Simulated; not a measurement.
**Ir/BeO/Ir: current against voltage**

Wanted: I(V) for Ir/BeO/Ir. Both electrodes are Ir fcc(111); the barrier is BeO wurtzite(0001) (whole bilayers). In the first transport cell, after relaxation, the nearest pair of electrode and barrier is Ir–O at 2.16 Å, along the normal, at the lower face and Ir–Be at 2.50 Å, along the normal, at the upper one. All share a net of side 2.737 Å, which strains the lower electrode by +0.0 % and the barrier by +1.0 %, against typed lattice constants near PBE's. The first steps treat the bulk electrodes alone.

Calculated with an electronic-structure code; PBE DFT, plane waves, PAW files, in the first sound run; inputs show where later runs differ.

This is a report of a sequence of runs, with most program output left out.

**1. The structure**

The structure is cubic, space group Fm-3m (No. 225). Conventional cell: a = 3.870 Å, b = 3.870 Å, c = 3.870 Å, α = 90.00°, β = 90.00°, γ = 90.00°. Nearest to Ir lie 12 Ir at 2.74 Å.

**2. Layer spacing of the electrode**

The electrode is held to the junction's net and relaxed along the normal; its spacing is used for the ideal lead layers.

Contents of input.yaml:

```yaml
crystal:
  lattice:
    - [2.737, 0.0, 0.0]
    - [-1.3685, 2.3703115302, 0.0]
    - [0.0, 0.0, 6.7021848648]
  atoms:
    - { symbol: Ir, position: [0.0, 0.0, 0.0] }
    - { symbol: Ir, position: [0.3333333333, 0.6666666667, 0.3333333333] }
    - { symbol: Ir, position: [0.6666666667, 0.3333333333, 0.6666666667] }
kpoints:
  mp_grid: { grid: [18, 18, 5] }
scf:
  occupations: { method: fermi_dirac, width: 0.1 }
  max_iter: 150
hamiltonian:
  xc: pbe
relax:
  f_tol: 0.01
  max_steps: 40
  cell: { fix: [a, b, angles] }
```

Started as:

```bash
dft run input.yaml --threads 4 --pin off --max-ram 16384MiB --backend cpu --events-out ev --progress --plain --runs-dir out
```

Elapsed: 11 s, on 4 threads of Arm Neoverse V1, shared host; peak memory 0.45 GiB; 37 s of CPU time.

Little changed from the start: no atom moved by 0.005 Å and no cell edge by 0.1 %.

Numbers from this step:

| Quantity | Value |
| --- | --- |
| free energy | -35805.9766 eV |
| Fermi energy | 25.01 eV |
| pressure | 0.01481 GPa |

**3. Relaxing the interfaces**

System of this step: Ir/BeO/Ir. The cell holds 16 atoms: 8 Ir, 4 O and 4 Be. Cell: a = 2.737 Å, b = 2.737 Å, c = 41.036 Å, α = 90.0°, β = 90.0°, γ = 120.0°. Vacuum lies along c.

Tunnelling depends exponentially on distance, so the interfaces are relaxed first. A short slab in vacuum serves: only the barrier and the layers next to it are taken over, and later cells can add or drop layers in the barrier's middle. The dipole correction removes the field that unlike faces would set up across the vacuum.

Contents of input.yaml:

```yaml
crystal:
  lattice:
    - [2.737, 0.0, 0.0]
    - [-1.3685, 2.3703115302, 0.0]
    - [0.0, 0.0, 41.0357657886]
  atoms:
    - { symbol: Ir, position: [0.0, 0.0, 0.1949518876] }
    - { symbol: Ir, position: [0.33333333, 0.66666667, 0.2493937039] }
    - { symbol: Ir, position: [0.66666667, 0.33333333, 0.3038355202] }
    - { symbol: Ir, position: [0.0, 0.0, 0.3582773364] }
    - { symbol: O, position: [0.0, 0.0, 0.4099395866] }
    - { symbol: Be, position: [0.33333333, 0.66666667, 0.423036103] }
    - { symbol: O, position: [0.33333333, 0.66666667, 0.4631774582] }
    - { symbol: Be, position: [0.0, 0.0, 0.4762739745] }
    - { symbol: O, position: [0.0, 0.0, 0.5164153297] }
    - { symbol: Be, position: [0.33333333, 0.66666667, 0.5295118461] }
    - { symbol: O, position: [0.33333333, 0.66666667, 0.5696532012] }
    - { symbol: Be, position: [0.0, 0.0, 0.5827497176] }
    - { symbol: Ir, position: [0.0, 0.0, 0.6417226636] }
    - { symbol: Ir, position: [0.33333333, 0.66666667, 0.6961644798] }
    - { symbol: Ir, position: [0.66666667, 0.33333333, 0.7506062961] }
    - { symbol: Ir, position: [0.0, 0.0, 0.8050481124] }
kpoints:
  mp_grid: { grid: [12, 12, 1] }
scf:
  occupations: { method: fermi_dirac, width: 0.1 }
  max_iter: 150
hamiltonian:
  xc: pbe
efield:
  axis: 3
  dipole_correction: true
relax:
  f_tol: 0.04
  max_steps: 60
output:
  forces: true
```

It took 81 s on 4 threads; peak memory 1 GiB; 5.3 min of CPU time.

This run has no spin polarisation, although Ir can carry a moment.

Relaxation path:

```csv
step,energy less that of the first step (eV),largest force component (eV/Å)
1,0.0000,0.8311
2,0.0299,0.9482
3,-0.0675,0.2789
4,-0.0739,0.2587
5,-0.0748,0.2374
6,-0.0773,0.0053
7,-0.0773,0.0055
```

Relaxation step 2 was tried and not accepted.

Forces are held to the 6 operations that the run works with; a distortion that breaks them can't arise in this run.

The atoms that moved most (Å):

```
atom     dx     dy      dz  length
Ir13  0.000  0.000   0.062   0.062
 Ir1  0.000  0.000   0.062   0.062
 Be6  0.000  0.000  -0.061   0.061
Ir14  0.000  0.000   0.046   0.046
 Ir4  0.000  0.000  -0.042   0.042
 Be8  0.000  0.000  -0.041   0.041
Ir15  0.000  0.000   0.037   0.037
Be10  0.000  0.000  -0.031   0.031
```

The relaxed structure:

```cif
data_structure
_symmetry_space_group_name_H-M 'P 1'
_symmetry_Int_Tables_number 1
_cell_length_a 2.7370
_cell_length_b 2.7370
_cell_length_c 41.0358
_cell_angle_alpha 90.000
_cell_angle_beta 90.000
_cell_angle_gamma 120.000
_cell_volume 266.22
loop_
_atom_site_label
_atom_site_type_symbol
_atom_site_fract_x
_atom_site_fract_y
_atom_site_fract_z
_atom_site_occupancy
Ir1 Ir 0.00000 0.00000 0.19647 1
Ir2 Ir 0.33333 0.66667 0.24987 1
Ir3 Ir 0.66667 0.33333 0.30426 1
Ir4 Ir 0.00000 0.00000 0.35726 1
O5 O 0.00000 0.00000 0.40996 1
Be6 Be 0.33333 0.66667 0.42155 1
O7 O 0.33333 0.66667 0.46259 1
Be8 Be 0.00000 0.00000 0.47529 1
O9 O 0.00000 0.00000 0.51607 1
Be10 Be 0.33333 0.66667 0.52875 1
O11 O 0.33333 0.66667 0.56965 1
Be12 Be 0.00000 0.00000 0.58228 1
Ir13 Ir 0.00000 0.00000 0.64324 1
Ir14 Ir 0.33333 0.66667 0.69728 1
Ir15 Ir 0.66667 0.33333 0.75151 1
Ir16 Ir 0.00000 0.00000 0.80472 1
```

This step gave:

```
free energy               : -98131.4308 eV
Fermi energy              : 10.76 eV
work function, upper face : 5.489 eV
work function, lower face : 5.533 eV
dipole moment             : 0.001573 e·Å
dipole field              : 0.001069 V/Å
```

The largest force component on a free atom ends at 0.0055 eV/Å. The work functions of the outer faces are 5.53 and 5.49 eV.

**4. Current against voltage**

This step: PBE DFT, plane waves, PAW files; current against voltage, self-consistent between two reservoirs.

System of this step: Ir/BeO/Ir. The cell holds 34 atoms: 22 Ir, 6 O and 6 Be. Cell: a = 2.737 Å, b = 2.737 Å, c = 74.772 Å, α = 90.0°, β = 90.0°, γ = 120.0°. Regions: left electrode, 11 atoms (11 Ir); barrier, 12 atoms (6 O and 6 Be); right electrode, 11 atoms (11 Ir). Vacuum lies along c.

Under bias the potential drop changes the barrier, so density and potential are solved anew at each voltage between two reservoirs. The leads must hold the reservoirs as well as the screening charge.

Contents of input.yaml:

```yaml
crystal:
  lattice:
    - [2.737, 0.0, 0.0]
    - [-1.3685, 2.3703115302, 0.0]
    - [0.0, 0.0, 74.7718044643]
  atoms:
    - { symbol: Ir, position: [0.66666667, 0.33333333, 0.0936181767] }
    - { symbol: Ir, position: [0.0, 0.0, 0.1235244436] }
    - { symbol: Ir, position: [0.33333333, 0.66666667, 0.1534307106] }
    - { symbol: Ir, position: [0.66666667, 0.33333333, 0.1833369776] }
    - { symbol: Ir, position: [0.0, 0.0, 0.2132432446] }
    - { symbol: Ir, position: [0.33333333, 0.66666667, 0.2431495116] }
    - { symbol: Ir, position: [0.66666667, 0.33333333, 0.2730557786] }
    - { symbol: Ir, position: [0.0, 0.0, 0.3029620455] }
[... 22 atom lines left out ...]
    - { symbol: Ir, position: [0.33333333, 0.66666667, 0.8166630224] }
    - { symbol: Ir, position: [0.66666667, 0.33333333, 0.8465692894] }
    - { symbol: Ir, position: [0.0, 0.0, 0.8764755564] }
    - { symbol: Ir, position: [0.33333333, 0.66666667, 0.9063818233] }
kpoints:
  mp_grid: { grid: [12, 12, 1] }
scf:
  occupations: { method: fermi_dirac, width: 0.1 }
  max_iter: 150
hamiltonian:
  xc: pbe
output:
  current_voltage:
    bias: [0.2, 0.5, 1.2, 1.5]
    kmesh: [24, 24]
    leads: [[4, 5], [28, 29]]
    electrode_ends: [10, 23]
  write_potential: true
  write_density: true
  volumetric_format: npy
  elf: true
```

Run time: 31 min. Hardware: 4 threads; peak memory 4.8 GiB.

Numbers from this step:

| Quantity | Value |
| --- | --- |
| free energy | -266552.4200 eV |
| Fermi energy | 17.00 eV |
| conductance at zero bias | 4.23e8 S/m² |

Checks by voltage:

```csv
bias (V),current density (ampere/m²),current on every other mesh point (ampere),drop across the junction (V),electrons moved,electrons in bound states,"misfit, lower lead (eV)","misfit, upper lead (eV)",iterations
0,0,0,0,0,0,0.03519,0.03385,7
0.2,79723300,4.80e-12,0.1991,5.63e-4,2.06e-5,0.0354,0.03318,8
0.5,2.89e8,2.38e-11,0.4979,0.001402,5.90e-5,0.03571,0.03218,8
1.2,3.26e8,2.15e-11,1.195,0.003351,1.93e-4,0.03643,0.03013,11
1.5,3.94e8,2.27e-11,1.494,0.004189,2.73e-4,0.03671,0.02939,5
```

Cell area 6.488 Å^2. Table of current through one cell by bias:

```csv
bias (V),current through one cell (pA)
0.000,0
0.200,5.17
0.500,18.7
1.200,21.1
1.500,25.6
```

Bias 0 V. Table of transmission and channels, zone mean by energy, zero at the mean Fermi level:

| energy (eV) | transmission | channels, left | channels, right |
| --- | --- | --- | --- |
| -0.259 | 6.3e-7 | 1.43 | 1.43 |
| -0.233 | 3.5e-7 | 1.45 | 1.45 |
| -0.207 | 3.4e-7 | 1.45 | 1.45 |
| -0.181 | 3.3e-7 | 1.49 | 1.49 |
| -0.155 | 3.3e-7 | 1.53 | 1.53 |
| -0.129 | 3.4e-7 | 1.53 | 1.53 |
| -0.103 | 3.4e-7 | 1.56 | 1.56 |
| -0.078 | 3.4e-7 | 1.55 | 1.55 |
| -0.052 | 3.5e-7 | 1.58 | 1.58 |
| -0.026 | 3.5e-7 | 1.60 | 1.60 |
| 0.000 | 3.5e-7 | 1.60 | 1.60 |
| 0.026 | 3.6e-7 | 1.61 | 1.61 |
| 0.052 | 3.7e-7 | 1.65 | 1.65 |
| 0.078 | 3.6e-7 | 1.65 | 1.65 |
| 0.103 | 3.6e-7 | 1.65 | 1.65 |
| 0.129 | 3.5e-7 | 1.65 | 1.65 |
| 0.155 | 3.5e-7 | 1.68 | 1.68 |
| 0.181 | 3.4e-7 | 1.68 | 1.68 |
| 0.207 | 3.4e-7 | 1.74 | 1.72 |
| 0.233 | 3.4e-7 | 1.76 | 1.76 |
| 0.259 | 3.5e-7 | 1.73 | 1.73 |

Bias 1.5 V. Table of transmission and channels, zone mean by energy, zero at the mean Fermi level:

```
energy (eV)  transmission  channels, left  channels, right
     -1.034        1.7e-6            1.70             1.44
     -1.008        2.0e-6            1.79             1.43
     -0.957        1.4e-6            1.84             1.45
     -0.905        2.1e-6            1.83             1.53
     -0.879        9.4e-7            1.90             1.53
     -0.827        7.5e-7            1.86             1.55
     -0.750        6.8e-7            1.76             1.60
     -0.672        4.5e-7            1.64             1.65
     -0.595        3.5e-7            1.59             1.68
     -0.543        3.3e-7            1.60             1.70
     -0.465        2.8e-7            1.56             1.71
     -0.388        2.7e-7            1.62             1.68
     -0.310        2.1e-7            1.58             1.70
     -0.259        1.8e-7            1.55             1.82
     -0.181        1.7e-7            1.52             1.92
     -0.103        1.1e-7            1.49             1.99
     -0.026        1.1e-7            1.41             1.96
      0.000        1.4e-7            1.41             1.90
      0.026        1.2e-7            1.41             1.88
      0.103        9.2e-8            1.56             1.83
      0.181        9.6e-8            1.56             1.46
      0.259        1.3e-7            1.60             1.36
      0.310        1.5e-7            1.57             1.27
      0.388        1.8e-7            1.46             1.21
      0.465        2.6e-7            1.44             1.12
      0.543        2.0e-7            1.45             1.08
      0.595        2.1e-7            1.53             1.06
      0.672        2.2e-7            1.55            0.828
      0.750        2.4e-7            1.60            0.661
      0.827        2.8e-7            1.65            0.672
      0.879        3.1e-7            1.65            0.672
      0.957        4.2e-7            1.74            0.719
      1.034        4.2e-7            1.72            0.719
```

Table of Hartree potential energy less that at 0 V, planar mean by z:

| z (Å) | 0.2 V (eV) | 0.5 V (eV) | 1.2 V (eV) | 1.5 V (eV) |
| --- | --- | --- | --- | --- |
| 0.0 | -6.6e-4 | -0.00173 | -9.8e-4 | -0.003 |
| 2.5 | 0.0461 | 0.116 | 0.280 | 0.350 |
| 5.0 | 0.0909 | 0.228 | 0.548 | 0.685 |
| 7.5 | 0.100 | 0.251 | 0.601 | 0.752 |
| 10.0 | 0.100 | 0.251 | 0.602 | 0.753 |
| 12.5 | 0.100 | 0.251 | 0.602 | 0.753 |
| 15.0 | 0.100 | 0.251 | 0.602 | 0.752 |
| 17.5 | 0.1000 | 0.250 | 0.600 | 0.750 |
| 20.0 | 0.100 | 0.251 | 0.601 | 0.752 |
| 22.5 | 0.100 | 0.251 | 0.601 | 0.752 |
| 25.0 | 0.100 | 0.251 | 0.601 | 0.752 |
| 27.5 | 0.100 | 0.250 | 0.600 | 0.751 |
| 30.0 | 0.0985 | 0.246 | 0.591 | 0.739 |
| 32.5 | 0.0734 | 0.184 | 0.440 | 0.550 |
| 35.0 | 0.0345 | 0.0857 | 0.204 | 0.255 |
| 37.5 | -0.00473 | -0.0123 | -0.0308 | -0.0386 |
| 40.0 | -0.0424 | -0.106 | -0.255 | -0.319 |
| 42.5 | -0.0781 | -0.195 | -0.470 | -0.587 |
| 45.0 | -0.0997 | -0.249 | -0.598 | -0.747 |
| 47.5 | -0.0998 | -0.249 | -0.599 | -0.749 |
| 50.0 | -0.0997 | -0.249 | -0.598 | -0.748 |
| 52.5 | -0.0995 | -0.249 | -0.597 | -0.746 |
| 55.0 | -0.0987 | -0.247 | -0.593 | -0.741 |
| 57.5 | -0.0987 | -0.247 | -0.593 | -0.741 |
| 60.0 | -0.0993 | -0.248 | -0.597 | -0.746 |
| 62.5 | -0.0997 | -0.249 | -0.599 | -0.748 |
| 65.0 | -0.0998 | -0.249 | -0.599 | -0.748 |
| 67.5 | -0.0996 | -0.248 | -0.598 | -0.746 |
| 70.0 | -0.0880 | -0.222 | -0.526 | -0.660 |
| 72.5 | -0.0431 | -0.109 | -0.256 | -0.323 |

Valence density in the ca plane at fractional y = 1.000, with atoms of Ir and O and Be within 0.2 Å of it. It is the smooth field of the valence electrons, not physical close to the nuclei.

Values in e/Å³, 5 rows by 16 columns, each cell a mean:
```
6.5 1.4 0.4 0.3 0.3 0.4 2.8 5.6 0.9 3.5 0.3 0.2 0.3 3.3 1.1 0.2
1.3 0.5 0.9 0.6 0.7 0.8 0.7 1.1 0.3 0.6 0.2 0.5 0.2 0.5 0.3 0.3
0.5 0.3 1.3 0.8 1.0 1.1 0.4 0.4 0.1 0.2 0.2 0.6 0.2 0.2 0.2 0.5
2.7 0.7 0.7 0.4 0.5 0.6 1.2 2.4 0.4 1.2 0.2 0.4 0.2 1.1 0.5 0.3
7.9 1.8 0.3 0.2 0.3 0.3 3.4 6.7 1.2 4.8 0.3 0.2 0.3 4.6 1.4 0.1
```
Columns run along c (16.0 Å, from fractional 0.30 to 0.51 of the cell), rows up along a (2.7 Å). Atoms in or near the plane, at fractional coordinates: Ir at (0.30, 0.00), Ir at (0.39, 0.00), O at (0.42, 0.00), Be at (0.46, 0.00), O at (0.48, 0.00).

ELF in the ca plane at fractional y = 1.000, with atoms of Ir and O and Be within 0.2 Å of it. It is the smooth field of the valence electrons, not physical close to the nuclei.

Ten even steps from '0' (0.00) to '9' (0.83), each cell a mean:
```
76763333322223333476762697894011003997894001
67643333332233334467752489982135521689982125
34333334433334433334432146741257851246741257
34333345434335543333442001111478861011111378
33333345433334533333332124421368851124421368
56533333333333333355642369972146631479972136
77753333322233333477762598983012202898993012
74763333321123343375662684694000004994694000
```
Columns run along c (16.0 Å, from fractional 0.30 to 0.51 of the cell), rows up along a (2.7 Å). Atoms in or near the plane, at fractional coordinates: Ir at (0.30, 0.00), Ir at (0.39, 0.00), O at (0.42, 0.00), Be at (0.46, 0.00), O at (0.48, 0.00).

Electrostatic potential energy in the ca plane at fractional y = 1.000, with atoms of Ir and O and Be within 0.2 Å of it. With pseudopotentials it is smooth inside the atoms' cores, unlike the true potential.

Ten even steps from '0' (-49 eV) to '9' (19 eV), each cell a mean:
```
00048999999999999510027952379997436852379997
32369998899998899742258986799998778986799999
76789976789976689987789999999999999999999999
99999864579864579999999999889999999999889999
88899875689975689998899999999999999999999999
54579987899987889864479998899999889998899999
10158999999999999620038964489998547964589998
00038999999999999500017841269996325841279997
```
Columns run along c (16.0 Å, from fractional 0.30 to 0.51 of the cell; values clipped at the 3rd and 97th percentile), rows up along a (2.7 Å). Atoms in or near the plane, at fractional coordinates: Ir at (0.30, 0.00), Ir at (0.39, 0.00), O at (0.42, 0.00), Be at (0.46, 0.00), O at (0.48, 0.00).

All 5 points reached self-consistency. On every other mesh point the currents change by up to 27 %. The leads' potential repeats within 37 meV.

[end of part 1 of 2]

[Logs are printed without paths, hosts, clocks, repeated set-up lines and the standing remarks that a program may print on its own settings, such as how far it seeks lower states.]

[Hosts, paths, dates, database ids (printed as entryN), source tags and the programs' standing remarks are cut or masked in the printed files.]
